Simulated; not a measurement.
Records of electronic-structure calculations.

## Honeycomb InAs monolayer in a perpendicular field

The cell holds 2 atoms: 1 As and 1 In. Its edges and angles: a = 4.336 Å, b = 4.336 Å, c = 18.668 Å, α = 90.0°, β = 90.0°, γ = 120.0°. Vacuum lies along c.

```xyz
2
Lattice="4.3364 0.0000 0.0000 -2.1682 3.7554 0.0000 0.0000 0.0000 18.6679" Properties=species:S:1:pos:R:3
As    2.1682    1.2518    9.0000
In    0.0000    2.5036    9.6679
```

```
method                                     : plane-wave DFT, PBE-D3(BJ), built-in PAW (and 1 further level or step)
program                                    : unnamed code
settings of one run                        : cutoff 420 eV, 12×12×1 k-mesh, smearing width 0.02585 eV, 1 layers, stack honeycomb InAs monolayer
cost                                       : 4 runs, 84 s in all on 2 threads of Arm Neoverse V1, shared host (the runs of this entry)
notes                                      : The program’s warnings: xc potential rough in thin density. Semilocal functionals give gaps that are too small, and excitons are not included. Spin-orbit coupling is left out, which matters for the bands of elements this heavy.
gap without field                          : 0.857 eV
ionisation energy, upper face              : 4.52 eV
electron affinity, upper face              : 3.67 eV
step between the vacuum levels             : -0.961 eV
equivalent conductor thickness, atoms held : 3.40 Å
```

The induced dipole equals that of a perfect conductor 3.40 Å thick, while the outer atoms lie 0.67 Å apart; an out-of-plane ε follows only once a thickness t is chosen, by 1 − 1/ε = 3.40 Å / t. The two faces differ: the vacuum level above lies 0.96 eV lower than the one below.

[Logs are printed without paths, hosts, clocks, repeated set-up lines and the standing remarks that a program may print on its own settings, such as how far it seeks lower states.]

[Hosts, paths, dates, database ids (printed as entryN), source tags and the programs' standing remarks are cut or masked in the printed files.]

[Maps of the electrostatic potential energy from the program leave out the sawtooth potential of an applied field or a dipole correction, so their vacuum need not be flat; planar profiles and work functions include it.]
